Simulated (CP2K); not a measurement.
# Inner-shell spectrum of 2-vinylthiophene, part 2 of 2

Where do the core excitations of 2-vinylthiophene lie (C K edge), and which settings decide that?

CP2K 2026.2; core excitations of 2-vinylthiophene by linear-response TDDFT with core-valence separation.

So far. Step 2 (Geometry): The optimisation converged. Bond lengths (Å): C1–C2 1.346, C2–C3 1.454, C3–C4 1.388, C3–S7 1.737, C4–C5 1.416, C5–C6 1.381, C6–S7 1.712, C–H 1.085 to 1.093.

**3. C K edge, PBEh(45%), aug-cc-pVDZ (continued)**

Level of this step: core excitations by linear-response TDDFT with core-valence separation, all-electron GAPW, PBEh(45%) (CP2K).

219 basis functions. The leading line of an atom is its first one with 35 % of the strongest within 2.5 eV of its lowest line over the strength cut. The first lines with a strength over 0.0015, states within 0.01 eV together:

```
                     atom  energy (eV)  states  strength, one atom
 C1 (bonded to C and 2 H)       280.57       1              0.0467
                                284.13       1              0.0056
                                284.51       1              0.0145
                                284.98       1              0.0020
                                285.28       1              0.0015
                                285.57       1              0.0033
                                285.71       1              0.0071
 C2 (bonded to 2 C and H)       281.19       1              0.0438
                                284.44       1              0.0139
                                284.51       1              0.0108
                                286.34       1              0.0051
                                286.41       1              0.0021
                                286.57       1              0.0022
                                287.62       1              0.0050
 C3 (bonded to 2 C and S)       281.93       1              0.0403
                                284.30       1              0.0362
                                284.93       1              0.0097
                                286.21       1              0.0026
                                286.25       1              0.0074
                                287.37       1              0.0031
                                287.89       1              0.0043
 C4 (bonded to 2 C and H)       281.30       1              0.0414
                                283.91       1              0.0072
                                284.34       1              0.0099
                                284.96       1              0.0015
                                285.29       1              0.0024
                                285.72       1              0.0079
                                286.02       1              0.0022
 C5 (bonded to 2 C and H)       281.83       1              0.0455
                                283.23       1              0.0096
                                284.36       1              0.0105
                                285.00       1              0.0053
                                285.46       1              0.0024
                                285.98       2              0.0045
                                286.23       1              0.0019
C6 (bonded to C, S and H)       281.73       1              0.0483
                                284.43       1              0.0280
                                284.96       2              0.0170
                                285.94       1              0.0046
                                286.26       1              0.0022
                                286.54       1              0.0016
                                286.60       1              0.0017
```

On this uncorrected scale the thresholds (GW2X ionisation energy less its shift, from the run below) lie at C1 286.0, C2 286.5, C3 287.0, C4 286.2, C5 286.2 and C6 286.8 eV; lines above them are discretised continuum.

Broadened with Gaussians of full width 0.5 eV, alike atoms added (oscillator strength per eV; rows of zeros left out):

```
E (eV)    sum     C1     C2     C3
280.00  0.003  0.003  0.000  0.000
280.25  0.029  0.029  0.000  0.000
280.50  0.083  0.083  0.000  0.000
280.75  0.074  0.061  0.010  0.000
281.00  0.097  0.011  0.056  0.000
281.25  0.164  0.001  0.078  0.000
281.50  0.163  0.000  0.028  0.010
281.75  0.232  0.000  0.003  0.052
282.00  0.174  0.000  0.000  0.072
282.25  0.042  0.000  0.000  0.025
282.50  0.003  0.000  0.000  0.002
282.75  0.002  0.000  0.000  0.000
283.00  0.010  0.000  0.000  0.000
283.25  0.018  0.000  0.000  0.000
283.50  0.010  0.000  0.000  0.000
283.75  0.017  0.002  0.000  0.002
284.00  0.069  0.010  0.004  0.025
284.25  0.189  0.022  0.027  0.066
284.50  0.205  0.030  0.045  0.046
284.75  0.107  0.017  0.020  0.020
285.00  0.076  0.007  0.003  0.018
285.25  0.045  0.008  0.001  0.006
285.50  0.042  0.017  0.001  0.001
285.75  0.060  0.022  0.001  0.001
286.00  0.073  0.014  0.006  0.010
286.25  0.074  0.010  0.016  0.020
286.50  0.059  0.012  0.018  0.012
286.75  0.053  0.018  0.009  0.004
287.00  0.068  0.028  0.003  0.004
287.25  0.070  0.021  0.005  0.006
287.50  0.070  0.006  0.022  0.007
287.75  0.091  0.004  0.033  0.010
288.00  0.082  0.005  0.019  0.014
288.25  0.066  0.009  0.009  0.015
288.50  0.058  0.015  0.009  0.014
288.75  0.055  0.015  0.008  0.012
289.00  0.052  0.007  0.010  0.012
```

**4. GW2X correction, C K edge**

Changed: GW2X switched on. The orbitals of the earlier run with this functional and basis are copied in, so most of the SCF is skipped.

run.inp reads:

```
&GLOBAL
  PROJECT mol
  RUN_TYPE ENERGY
  PRINT_LEVEL LOW
  PREFERRED_DIAG_LIBRARY SCALAPACK
&END GLOBAL
&FORCE_EVAL
  &DFT
    BASIS_SET_FILE_NAME EMSL_BASIS_SETS
    POTENTIAL_FILE_NAME POTENTIAL
    AUTO_BASIS RI_XAS MEDIUM
    CHARGE 0
    &MGRID
      CUTOFF 300
      REL_CUTOFF 50
      NGRIDS 5
    &END MGRID
    &QS
      METHOD GAPW
    &END QS
    &POISSON
      PERIODIC NONE
      PSOLVER WAVELET
    &END POISSON
    &SCF
      SCF_GUESS RESTART
      EPS_SCF 1.0E-07
      MAX_SCF 60
    &END SCF
    &XC
      &XC_FUNCTIONAL
        &HYB_GGA_XC_PBEH
          _BETA 0.45
        &END HYB_GGA_XC_PBEH
      &END XC_FUNCTIONAL
      &HF
        FRACTION 0.45
        &MEMORY
          MAX_MEMORY 4800
        &END MEMORY
      &END HF
    &END XC
    &XAS_TDP
      &DONOR_STATES
        DEFINE_EXCITED BY_INDEX
        ATOM_LIST 1 2 3 4 5 6
        STATE_TYPES 1s 1s 1s 1s 1s 1s
        N_SEARCH 11
        LOCALIZE
      &END DONOR_STATES
      TAMM_DANCOFF T
      N_EXCITED 30
      GRID C 150 200
      &KERNEL
        RI_REGION 3
        &XC_FUNCTIONAL
          &HYB_GGA_XC_PBEH
            _BETA 0.45
          &END HYB_GGA_XC_PBEH
        &END XC_FUNCTIONAL
        &EXACT_EXCHANGE
          FRACTION 0.45
        &END EXACT_EXCHANGE
      &END KERNEL
      &GW2X
      &END GW2X
    &END XAS_TDP
    &LOCALIZE
    &END LOCALIZE
  &END DFT
  &SUBSYS
    &CELL
      ABC 15 15 15
      PERIODIC NONE
    &END CELL
    &TOPOLOGY
      &CENTER_COORDINATES
      &END CENTER_COORDINATES
    &END TOPOLOGY
    &COORD
      C    -2.546739    0.189272    0.106515
      C    -1.518226   -0.629323    0.396174
      C    -0.109007   -0.354087    0.169493
      C     0.524388    0.756095   -0.372827
      C     1.933482    0.626832   -0.425066
      C     2.377838   -0.580333    0.077228
      S     1.070744   -1.550103    0.609725
      H    -3.571244   -0.112683    0.316265
      H    -2.402444    1.172481   -0.341807
      H    -1.741901   -1.600885    0.844947
      H    -0.016489    1.633353   -0.721909
      H     2.601578    1.391097   -0.817154
      H     3.398020   -0.941716    0.158415
    &END COORD
    &KIND C
      BASIS_SET aug-cc-pVDZ
      POTENTIAL ALL
    &END KIND
    &KIND S
      BASIS_SET aug-cc-pVDZ
      POTENTIAL ALL
    &END KIND
    &KIND H
      BASIS_SET aug-cc-pVDZ
      POTENTIAL ALL
    &END KIND
  &END SUBSYS
&END FORCE_EVAL
```

Started as:

```console
OMP_NUM_THREADS=2 cp2k.psmp -i run.inp -o run.out
```

Numbers of over 12 decimals in the logs are rounded to 6 here.

What it wrote:

```text
 [... SCF ...]
 Total energy:                                              -630.068671
 [...]
  # Start of calculations for donor state of type 1s for atom   4 of kind C
    The following localized MO(s) have been associated with the donor state(s)
    based on the overlap with the components of a minimal STO basis:
                                             Spin   MO index     overlap(sum)
                                                1          6          0.97250
    The next best overlap for spin 1 is 0.00000 for MO with index    1
    Mulliken population analysis retricted to the associated MO(s) yields:
                                                  Spin  MO index     charge
                                                     1         6      0.970
    - GW2X correction for donor MO with spin  1 and MO index    6:
                             iteration                convergence (eV)
                                     1                       11.114995
                                     2                        2.348386
                                     3                        0.038597
                                     4                        0.000009
      Final GW2X shift for this donor MO (eV):   5.601381
    Calculations done:
    First singlet XAS excitation energy (eV):                286.898170
    Ionization potentials for XPS (GW2X):                    291.778683
  # Start of calculations for donor state of type 1s for atom   6 of kind C
    The following localized MO(s) have been associated with the donor state(s)
    based on the overlap with the components of a minimal STO basis:
                                             Spin   MO index     overlap(sum)
                                                1          3          0.98187
    The next best overlap for spin 1 is 0.00000 for MO with index    1
    Mulliken population analysis retricted to the associated MO(s) yields:
                                                  Spin  MO index     charge
                                                     1         3      0.981
    - GW2X correction for donor MO with spin  1 and MO index    3:
                             iteration                convergence (eV)
[...]
Final GW2X shift for this donor MO (eV):   5.081796
    Calculations done:
    First singlet XAS excitation energy (eV):                286.813225
    Ionization potentials for XPS (GW2X):                    291.922741
  # Computing the RI 3-center Exchange integrals for batch    2(/   3) of 2 atoms of kind: C
  # Start of calculations for donor state of type 1s for atom   3 of kind C
    The following localized MO(s) have been associated with the donor state(s)
    based on the overlap with the components of a minimal STO basis:
                                             Spin   MO index     overlap(sum)
[...]
The following localized MO(s) have been associated with the donor state(s)
    based on the overlap with the components of a minimal STO basis:
                                             Spin   MO index     overlap(sum)
[...]
The next best overlap for spin 1 is 0.00000 for MO with index    1
    Mulliken population analysis retricted to the associated MO(s) yields:
                                                  Spin  MO index     charge
[...]
- GW2X correction for donor MO with spin  1 and MO index    5:
                             iteration                convergence (eV)
[...]
Final GW2X shift for this donor MO (eV):   5.664443
    Calculations done:
    First singlet XAS excitation energy (eV):                287.490923
    Ionization potentials for XPS (GW2X):                    291.908803
  # Computing the RI 3-center Exchange integrals for batch    3(/   3) of 2 atoms of kind: C
  # Start of calculations for donor state of type 1s for atom   1 of kind C
    The following localized MO(s) have been associated with the donor state(s)
    based on the overlap with the components of a minimal STO basis:
                                             Spin   MO index     overlap(sum)
[...]
The next best overlap for spin 1 is 0.00000 for MO with index    1
    Mulliken population analysis retricted to the associated MO(s) yields:
                                                  Spin  MO index     charge
[...]
- GW2X correction for donor MO with spin  1 and MO index    7:
                             iteration                convergence (eV)
[...]
Final GW2X shift for this donor MO (eV):   5.833602
    Calculations done:
    First singlet XAS excitation energy (eV):                286.402651
    Ionization potentials for XPS (GW2X):                    291.842604
  # Start of calculations for donor state of type 1s for atom   2 of kind C
    The following localized MO(s) have been associated with the donor state(s)
    based on the overlap with the components of a minimal STO basis:
                                             Spin   MO index     overlap(sum)
                                                1          4          0.98199
    The next best overlap for spin 1 is 0.00000 for MO with index    1
    Mulliken population analysis retricted to the associated MO(s) yields:
                                                  Spin  MO index     charge
                                                     1         4      0.981
    - GW2X correction for donor MO with spin  1 and MO index    4:
                             iteration                convergence (eV)
[...]
3                        0.025411
                                     4                        0.000004
      Final GW2X shift for this donor MO (eV):   5.848081
    Calculations done:
    First singlet XAS excitation energy (eV):                287.034422
    Ionization potentials for XPS (GW2X):                    292.339386
  !===========================================================================!
  !     End of TDDFPT driven X-rays absorption spectroscopy calculations      !
  !===========================================================================!
 ENERGY| Total FORCE_EVAL ( QS ) energy [hartree]           -628.201472
```

Run time: 64 s. Hardware: 2 threads of Arm Neoverse V1, shared host; peak memory 3.1 GiB.

The closing ENERGY line (-628.201 Ha) differs from the SCF total energy (-630.069 Ha); it is printed after the GW2X step and isn't used here.

Against PBEh(45%) in aug-cc-pVDZ, the leading lines move by +5.83 eV (C1, to 286.40), +5.84 eV (C2, to 287.03), +4.97 eV (C3, to 286.90), +5.60 eV (C4, to 286.90), +5.66 eV (C5, to 287.49) and +5.08 eV (C6, to 286.81).

```
atom  GW2X shift (eV)  core ionisation energy (eV)  leading line (eV)  term value (eV)
  C1             5.83                       291.84             286.40             5.44
  C2             5.85                       292.34             287.03             5.31
  C3             4.97                       292.00             286.90             5.10
  C4             5.60                       291.78             286.90             4.88
  C5             5.66                       291.91             287.49             4.42
  C6             5.08                       291.92             286.81             5.11
```

**5. Another basis, C K edge**

Changed: basis from aug-cc-pVDZ to pc-2.

run.inp reads:

```
&GLOBAL
  PROJECT mol
  RUN_TYPE ENERGY
  PRINT_LEVEL LOW
  PREFERRED_DIAG_LIBRARY SCALAPACK
&END GLOBAL
&FORCE_EVAL
  &DFT
    BASIS_SET_FILE_NAME EMSL_BASIS_SETS
    POTENTIAL_FILE_NAME POTENTIAL
    AUTO_BASIS RI_XAS MEDIUM
    CHARGE 0
    &MGRID
      CUTOFF 300
      REL_CUTOFF 50
      NGRIDS 5
    &END MGRID
    &QS
      METHOD GAPW
    &END QS
    &POISSON
      PERIODIC NONE
      PSOLVER WAVELET
    &END POISSON
    &SCF
      SCF_GUESS ATOMIC
      EPS_SCF 1.0E-07
      MAX_SCF 60
    &END SCF
    &XC
      &XC_FUNCTIONAL
        &HYB_GGA_XC_PBEH
          _BETA 0.45
        &END HYB_GGA_XC_PBEH
      &END XC_FUNCTIONAL
      &HF
        FRACTION 0.45
        &MEMORY
          MAX_MEMORY 4800
        &END MEMORY
      &END HF
    &END XC
    &XAS_TDP
      &DONOR_STATES
        DEFINE_EXCITED BY_INDEX
        ATOM_LIST 1 2 3 4 5 6
        STATE_TYPES 1s 1s 1s 1s 1s 1s
        N_SEARCH 11
        LOCALIZE
      &END DONOR_STATES
      TAMM_DANCOFF T
      N_EXCITED 30
      GRID C 150 200
      &KERNEL
        RI_REGION 3
        &XC_FUNCTIONAL
          &HYB_GGA_XC_PBEH
            _BETA 0.45
          &END HYB_GGA_XC_PBEH
        &END XC_FUNCTIONAL
        &EXACT_EXCHANGE
          FRACTION 0.45
        &END EXACT_EXCHANGE
      &END KERNEL
    &END XAS_TDP
    &LOCALIZE
    &END LOCALIZE
  &END DFT
  &SUBSYS
    &CELL
      ABC 15 15 15
      PERIODIC NONE
    &END CELL
    &TOPOLOGY
      &CENTER_COORDINATES
      &END CENTER_COORDINATES
    &END TOPOLOGY
    &COORD
      C    -2.546739    0.189272    0.106515
      C    -1.518226   -0.629323    0.396174
      C    -0.109007   -0.354087    0.169493
      C     0.524388    0.756095   -0.372827
      C     1.933482    0.626832   -0.425066
      C     2.377838   -0.580333    0.077228
      S     1.070744   -1.550103    0.609725
      H    -3.571244   -0.112683    0.316265
      H    -2.402444    1.172481   -0.341807
      H    -1.741901   -1.600885    0.844947
      H    -0.016489    1.633353   -0.721909
      H     2.601578    1.391097   -0.817154
      H     3.398020   -0.941716    0.158415
    &END COORD
    &KIND C
      BASIS_SET pc-2
      POTENTIAL ALL
    &END KIND
    &KIND S
      BASIS_SET pc-2
      POTENTIAL ALL
    &END KIND
    &KIND H
      BASIS_SET pc-2
      POTENTIAL ALL
    &END KIND
  &END SUBSYS
&END FORCE_EVAL
```

What it wrote:

```text
 [... SCF ...]
 Total energy:                                              -630.138547
 [...]
  # Start of calculations for donor state of type 1s for atom   4 of kind C
    The following localized MO(s) have been associated with the donor state(s)
    based on the overlap with the components of a minimal STO basis:
                                             Spin   MO index     overlap(sum)
                                                1          6          0.99874
[...]
Mulliken population analysis retricted to the associated MO(s) yields:
                                                  Spin  MO index     charge
                                                     1         4      0.999
    Calculations done:
    First singlet XAS excitation energy (eV):                280.883276
  !===========================================================================!
  !     End of TDDFPT driven X-rays absorption spectroscopy calculations      !
  !===========================================================================!
 ENERGY| Total FORCE_EVAL ( QS ) energy [hartree]           -630.138547
```

Elapsed: 3.4 min, on 2 threads; peak memory 4.8 GiB.

Against PBEh(45%) in aug-cc-pVDZ, the leading lines move by -0.32 eV (C1, to 280.25), -0.31 eV (C2, to 280.88), -0.28 eV (C3, to 281.65), -0.27 eV (C4, to 281.03), -0.32 eV (C5, to 281.51) and -0.31 eV (C6, to 281.42); the strength of C1's goes from 0.0467 to 0.0491. The next line of C1 over the strength cut lies 3.94 eV higher, against 3.56.

```
                     atom  energy (eV)  states  strength, one atom
 C1 (bonded to C and 2 H)       280.25       1              0.0491
                                284.19       1              0.0094
                                284.45       1              0.0196
                                284.75       1              0.0017
 C2 (bonded to 2 C and H)       280.88       1              0.0458
                                284.21       1              0.0124
                                284.25       1              0.0164
                                286.18       1              0.0027
 C3 (bonded to 2 C and S)       281.65       1              0.0420
                                283.96       1              0.0361
                                284.70       1              0.0108
                                286.03       1              0.0083
 C4 (bonded to 2 C and H)       281.03       1              0.0435
                                283.65       1              0.0078
                                284.31       1              0.0131
                                284.83       1              0.0053
 C5 (bonded to 2 C and H)       281.51       1              0.0474
                                282.94       1              0.0106
                                284.39       1              0.0167
                                284.73       1              0.0063
C6 (bonded to C, S and H)       281.42       1              0.0504
                                284.05       1              0.0290
                                284.71       1              0.0025
                                284.99       1              0.0198
```

**6. The C K edge level by level**

```
           level  exact exchange (%)  C1 (eV)  C2 (eV)  C3 (eV)  C4 (eV)  C5 (eV)  C6 (eV)
       PBEh(45%)                  45   280.57   281.19   281.93   281.30   281.83   281.73
PBEh(45%) + GW2X                  45   286.40   287.03   286.90   286.90   287.49   286.81
```

Leading lines.

**7. What came out**

```yaml
c_1s_ionisation_energy_pbeh_45_gw2x: C1 291.84, C2 292.34, C3 292.00, C4 291.78, C5 291.91 and C6 291.92 eV
c_k_edge_leading_lines_pbeh_45_gw2x: C1 286.40 eV, C2 287.03 eV, C3 286.90 eV, C4 286.90 eV, C5 287.49 eV and C6 286.81 eV
```

In words: At PBEh(45%) + GW2X the leading lines run from C1 (bonded to C and 2 H) to C5 (bonded to 2 C and H) over 1.09 eV. Not shown: BHandHLYP at the C K edge, which gave a spurious low root or one that runs against the share of exact exchange. Lines are vertical, at one geometry, with no vibrational structure. GW2X ionisation energies and lines can be off by 1 to 2 eV either way, and a good line position may hide errors that cancel. These values hold no scalar relativity, about 0.1 eV for C 1s. Rydberg lines, and the discretised continuum above threshold, depend on the basis and the box.

[Banner, clock and machine lines of the logs are left out without a mark of their own.]

[Logs are printed without paths, hosts, clocks, repeated set-up lines and the standing remarks that a program may print on its own settings, such as how far it seeks lower states.]

[Hosts, paths, dates, database ids (printed as entryN), source tags and the programs' standing remarks are cut or masked in the printed files.]
